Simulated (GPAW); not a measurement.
## V K-edge XANES of V2H (C2/m)

What does one-electron theory with a core hole give for the V K edge of V2H (C2/m)?

Main program and level: GPAW 26.7.0; X-ray absorption from dipole matrix elements to empty bands, plane-wave PAW LDA.

The database entry behind the starting cell has ideal inner coordinates that were not refined, so it need not match the best structure at ambient conditions.

## 1. Set-up

The structure is monoclinic, space group C2/m (No. 12). The conventional cell has a = 4.460 Å, b = 3.000 Å, c = 4.460 Å, α = 90.00°, β = 95.50°, γ = 90.00°. V has 1 H at 1.65 Å nearest. H has 2 V at 1.65 Å nearest. Farther neighbours are not listed.

As a file:

```
V H
1.0
     2.23000   -1.50000    0.00000
     2.23000    1.50000    0.00000
    -0.42747    0.00000    4.43947
V H
2 1
Direct
  0.25000 0.25000 0.25000
  0.75000 0.75000 0.75000
  0.50000 0.50000 0.00000
```

## 2. The field without a hole

A plain self-consistent run shows whether there is a gap and which moments survive; both decide the set-up of the core-hole run.

scf.py

```python
import numpy as np
from ase import Atoms
from ase.parallel import parprint, paropen
from gpaw import GPAW, PW, FermiDirac, Mixer, MixerDif, setup_paths
from gpaw.test import gen
setup_paths.insert(0, '.')
gen('V', name='nch1s', xcname='LDA', corehole=(1, 0, 0), write_xml=True)
from gpaw.mpi import world
world.barrier()

atoms = Atoms('V2H',
    cell=[[2.23, -1.5, 0],
     [2.23, 1.5, 0],
     [-0.42747206, 0, 4.43946704]],
    scaled_positions=[[0.25, 0.25, 0.25],
     [0.75, 0.75, 0.75],
     [0.5, 0.5, 0]],
    magmoms=[2.0, 2.0, 0.0],
    pbc=True)
atoms.calc = calc = GPAW(legacy_gpaw=True, mode=PW(430, force_complex_dtype=True), xc='LDA', setups={0: 'nch1s'},
    kpts={'size': (10, 10, 6), 'gamma': True}, occupations=FermiDirac(0.05),
    charge=0, mixer=MixerDif(0.05, 8, 50), maxiter=150,
    convergence={'density': 0.0001, 'eigenstates': 1e-6}, txt='scf.txt')
energy = atoms.get_potential_energy() + calc.get_reference_energy()
ef = calc.get_fermi_level()
out = dict(energy=energy, fermi=ef, forces=atoms.get_forces().tolist(), magmoms=atoms.get_magnetic_moments().tolist())
parprint(f'all-electron energy {energy:.4f} eV, Fermi level {ef:.4f} eV')
ev = np.array([[calc.get_eigenvalues(k, s) for k in range(len(calc.get_ibz_k_points()))] for s in range(calc.get_number_of_spins())])
out['homo'], out['lumo'], out['counts'] = ev[ev < ef].max(), ev[ev > ef].min(), sorted(set((ev < ef).sum((0, 2)).tolist()))
out['filled'] = (ev[:, 0] < ef).sum(1).tolist()
import json
with paropen('out.json', 'w') as f:
    json.dump(out, f)
```

Launch:

```console
OMP_NUM_THREADS=1 mpirun -n 2 gpaw python scf.py
```

Numbers of over 12 decimals in the logs are rounded to 6 here.

The program printed:

```text
Input parameters:
  convergence: {density: 0.0001,
                eigenstates: 1e-06}
  kpts: {gamma: True,
         size: (10, 10, 6)}
  maxiter: 150
  mixer: {backend: pulay,
          beta: 0.05,
          method: difference,
          nmaxold: 8,
          weight: 50}
  mode: {ecut: 430.0,
         force_complex_dtype: True,
         name: pw}
  occupations: {fixmagmom: False,
                name: fermi-dirac,
                width: 0.05}
  setups: {0: nch1s}

Initialize ...

[... PAW data sets ...]

Reference energy: -51547.332627  # eV

Spin-polarized calculation.
Initial magnetic moment: 4.000000

[... convergence settings ...]
Symmetries present (total): 2
  [... symmetry matrices ...]

600 k-points: 10 x 10 x 6 Monkhorst-Pack grid + [1/20,1/20,1/12]
172 k-points in the irreducible part of the Brillouin zone
       k-points in crystal coordinates                weights
   0:     0.00000000    0.00000000    0.00000000          1/600
   1:     0.00000000    0.00000000    0.16666667          2/600
   2:     0.00000000    0.00000000    0.33333333          2/600
   3:     0.00000000    0.00000000    0.50000000          1/600
   4:     0.10000000   -0.10000000    0.00000000          2/600
   5:     0.10000000   -0.10000000    0.16666667          4/600
   6:     0.10000000   -0.10000000    0.33333333          4/600
   7:     0.10000000   -0.10000000    0.50000000          2/600
   8:     0.10000000    0.00000000   -0.33333333          4/600
   9:     0.10000000    0.00000000   -0.16666667          4/600
          ...
 171:     0.50000000    0.50000000    0.50000000          1/600

Wave functions: Plane wave expansion
  Cutoff energy: 430.000 eV
  Number of coefficients (min, max): 584, 616
  Pulay-stress correction: 0.000000 eV/Ang^3 (de/decut=0.000000)
  Using FFTW library
  Wavefunction extrapolation:
    Improved wavefunction reuse through dual PAW basis

Occupation numbers: Fermi-Dirac:
  width: 0.0500  # eV

Eigensolver
   Davidson(niter=2)

Densities:
  Coarse grid: 14*14*24 grid
  Fine grid: 28*28*48 grid
  Total Charge: 0.000000

Density mixing:
  Method: difference
  Backend: pulay
  Linear mixing parameter: 0.05
  old densities: 8
  Width of damping distribution: 1.1
  Damping of long wavelength oscillations: 50

[... Hamiltonian set-up ...]
Number of atoms: 3
Number of atomic orbitals: 27
Number of bands in calculation: 23
Number of valence electrons: 27
Bands to converge: occupied

... initialized

Initializing position-dependent things.

Density initialized from atomic densities
Creating initial wave functions:
  23 bands from LCAO basis set

            V

       V

          H

Atomic positions and initial magnetic moments

Positions:
   0 V      1.008132    0.000000    1.109867    ( 0.0000,  0.0000,  2.0000)
   1 V      3.024396    0.000000    3.329600    ( 0.0000,  0.0000,  2.0000)
   2 H      2.230000    0.000000    0.000000    ( 0.0000,  0.0000,  0.0000)

Unit cell:
           periodic     x           y           z      points  spacing
  1. axis:    yes    2.230000   -1.500000    0.000000    14     0.1775
  2. axis:    yes    2.230000    1.500000    0.000000    14     0.1775
  3. axis:    yes   -0.427472    0.000000    4.439467    24     0.1850

  Lengths:   2.687545   2.687545   4.460000
  Angles:   94.561455  94.561455  67.853163

Effective grid spacing dv^(1/3) = 0.1848

iter:   1   -22.640469                   +4.0123
iter:   2   -23.333946   -0.44  -1.42    +1.9723
iter:   3   -22.788546   -0.89  -1.44    +0.2435
iter:   4   -22.977787   -1.18  -1.81    +0.0847
iter:   5   -22.979394   -2.75  -1.73    +0.0256
iter:   6   -22.948209   -3.70  -1.72    +0.0028
iter:   7   -22.910183   -2.70  -1.75    +0.0009
iter:   8   -23.043864   -2.78  -1.86    +0.0001
[...]
iter:  12   -22.895288   -2.19  -1.69    -0.0000
iter:  13   -22.776161   -1.97  -1.91    -0.0000
iter:  14   -22.776726   -3.67  -3.00    -0.0000
iter:  15   -22.776786c  -4.72  -2.99    -0.0000
iter:  16   -22.776576c  -5.22  -2.98    -0.0000
iter:  17   -22.776100c  -4.36  -3.08    -0.0000
iter:  18   -22.776108c  -5.21  -3.81    -0.0000
iter:  19   -22.776104c  -7.20c -4.14c   -0.0000

Converged after 19 iterations.

Dipole moment: (-0.000000, 0.000000, -0.000000) |e|*Ang

Total magnetic moment: (0.000000, 0.000000, -0.000001)
Local magnetic moments:
   0 V  ( 0.000000,  0.000000, -0.000000)
   1 V  ( 0.000000,  0.000000, -0.000000)
   2 H  ( 0.000000,  0.000000,  0.000000)

Energy contributions relative to reference atoms: (reference = -51547.332627)

Kinetic:         -4.830025
Potential:       +2.909226
External:        +0.000000
XC:             -21.071497
Entropy (-ST):   -0.019751
Local:           +0.226068
SIC:             +0.000000
--------------------------
Free energy:    -22.785980
Extrapolated:   -22.776104

Spin contamination: 0.000000 electrons
Showing only first 2 kpts
                      Up                     Down
 Kpt  Band  Eigenvalues  Occupancy  Eigenvalues  Occupancy
  0    11      7.69079    1.00000      7.69079    1.00000
  0    12      8.70137    0.54738      8.70137    0.54738
  0    13      8.70645    0.52211      8.70645    0.52211
  0    14      9.31994    0.00001      9.31994    0.00001

  1    11      7.76730    1.00000      7.76730    1.00000
  1    12      8.69349    0.58607      8.69349    0.58607
  1    13      8.73294    0.39142      8.73294    0.39143
  1    14      9.35521    0.00000      9.35521    0.00000

Fermi level: 8.71087

No gap
No difference between direct/indirect transitions

Forces in eV/Ang:
  0 V    -1.14321    0.00000    1.36791
  1 V     1.14321    0.00000   -1.36791
  2 H     0.00000    0.00000   -0.00000
Scalar-relativistic atomic LDA calculation for V (Vanadium, Z=23)
Core hole in 1s state (1s occupation: 2.0)
600 radial gridpoints.
|------------------------------------------------|
|------------------------------------------------|
[... the atom generator's iteration count ...]

Energy contributions:
-------------------------
Kinetic:     +955.029371
XC:           -43.122236
Potential:  -1858.849044
-------------------------
Total:       -946.941909

state      eigenvalue         ekin         rmax
-----------------------------------------------
1s^2.0 :  -196.597232   257.919670        0.044
2s^2.0 :   -22.085145    45.302139        0.256
2p^6.0 :   -18.478769    44.150141        0.208
3s^2.0 :    -2.565793     9.552670        0.820
3p^6.0 :    -1.615533     8.189495        0.844
3d^3.0 :    -0.197746     4.508086        0.888
4s^2.0 :    -0.178072     0.959169        2.730
4p^0.0 :    -0.056085     0.492748        3.640
-----------------------------------------------
(units: Bohr and Hartree)

Generating PAW setup
Kinetic energy of the core from tauc = 876.584188
Cutoffs:
rc(s)=2.370
rc(p)=2.420
rc(d)=2.210
rc(vbar)=2.310
rc(comp)=2.240
rc(nct)=2.420

Kinetic energy of the core states: 871.344464
Charge: 0.0
Core electrons: 10.0
Valence electrons: 13.0
Pseudo-core charge: 0.000000
Shape function alpha=1.993
Pseudo-electron charge 4.828295
state    eigenvalue         norm
--------------------------------
3s(2) :    -2.565793     0.236428
4s(2) :    -0.178072     1.003464
3p(6) :    -1.615533     0.171625
4p(0) :    -0.056085     0.989693
3d(3) :    -0.197746     0.439587
*d    :     0.802254
--------------------------------

Diagonalizing with gridspacing h=0.050

state   all-electron     PAW
-------------------------------
3s:      -2.565793    -2.566150
3p:      -1.615533    -1.616425
3d:      -0.197746    -0.198316
*f:                    0.067119
-------------------------------
all-electron energy -51570.1087 eV, Fermi level 8.7109 eV
```

It took 53 s on 2 MPI ranks of Arm Neoverse V2, shared host; peak memory 0.26 GiB.

The mesh shows no gap, so the system is treated as a metal and the core electron is put at the Fermi level (neutral cell).

## 3. Reference energy of the supercell

The photon energy needs a difference of total energies, so the cell and mesh of the coming hole run are first run without a hole.

Changes to scf.py since step 2:

```diff
@@ -10,13 +10,22 @@
 
-atoms = Atoms('V2H',
-    cell=[[2.23, -1.5, 0],
-     [2.23, 1.5, 0],
-     [-0.42747206, 0, 4.43946704]],
-    scaled_positions=[[0.25, 0.25, 0.25],
-     [0.75, 0.75, 0.75],
-     [0.5, 0.5, 0]],
-    magmoms=[2.0, 2.0, 0.0],
+atoms = Atoms('V8H4',
+    cell=[[0.42747206, 3, -4.43946704],
+     [0.42747206, -3, -4.43946704],
+     [-4.46, -3, 0]],
+    scaled_positions=[[0.75, 0, 0.75],
+     [0.75, 0, 0.25],
+     [0.25, 0.5, 0.75],
+     [0.25, 0.5, 0.25],
+     [0.25, 0, 0.25],
+     [0.25, 0, 0.75],
+     [0.75, 0.5, 0.25],
+     [0.75, 0.5, 0.75],
+     [0.75, 0.25, 0.5],
+     [0.75, 0.25, 0],
+     [0.25, 0.75, 0.5],
+     [0.25, 0.75, 0]],
+    magmoms=[2.0, 2.0, 2.0, 2.0, 2.0, 2.0, 2.0, 2.0, 0.0, 0.0, 0.0, 0.0],
     pbc=True)
 atoms.calc = calc = GPAW(legacy_gpaw=True, mode=PW(430, force_complex_dtype=True), xc='LDA', setups={0: 'nch1s'},
-    kpts={'size': (10, 10, 6), 'gamma': True}, occupations=FermiDirac(0.05),
+    kpts={'size': (4, 4, 4), 'gamma': True}, occupations=FermiDirac(0.1),
     charge=0, mixer=MixerDif(0.05, 8, 50), maxiter=150,
```

The program printed:

```text
Input parameters:
  convergence: {density: 0.0001,
                eigenstates: 1e-06}
  kpts: {gamma: True,
         size: (4, 4, 4)}
  maxiter: 150
  mixer: {backend: pulay,
          beta: 0.05,
          method: difference,
          nmaxold: 8,
          weight: 50}
  mode: {ecut: 430.0,
         force_complex_dtype: True,
         name: pw}
  occupations: {fixmagmom: False,
                name: fermi-dirac,
[...]
4s(2) :    -0.178072     1.003464
3p(6) :    -1.615533     0.171625
4p(0) :    -0.056085     0.989693
3d(3) :    -0.197746     0.439587
*d    :     0.802254
--------------------------------

Diagonalizing with gridspacing h=0.050

state   all-electron     PAW
-------------------------------
3s:      -2.565793    -2.566150
3p:      -1.615533    -1.616425
3d:      -0.197746    -0.198316
*f:                    0.067119
-------------------------------
all-electron energy -206280.4898 eV, Fermi level 8.7710 eV
[key lines of the parts left out:]
Converged after 17 iterations.
Dipole moment: (-0.000000, 0.000000, -0.000000) |e|*Ang
Free energy:    -91.280849
Fermi level: 8.77097
```

Run time: 2.7 min. Hardware: 2 MPI ranks; peak memory 0.5 GiB.

Reference energy: -206280.490 eV with the cores included.

[end of part 1 of 3]

[Banner, clock and machine lines of the logs are left out without a mark of their own.]

[Logs are printed without paths, hosts, clocks, repeated set-up lines and the standing remarks that a program may print on its own settings, such as how far it seeks lower states.]

[Hosts, paths, dates, database ids (printed as entryN), source tags and the programs' standing remarks are cut or masked in the printed files.]

[Lists of maxima count a maximum above −3 eV only where it reaches 4 % of the highest in the window and stands out from its surroundings by 2 % of it (1.5 % where it reaches 55 %); shoulders and weaker maxima are passed over, and of the rest the first, up to two pre-edge ones and the few strongest are named.]
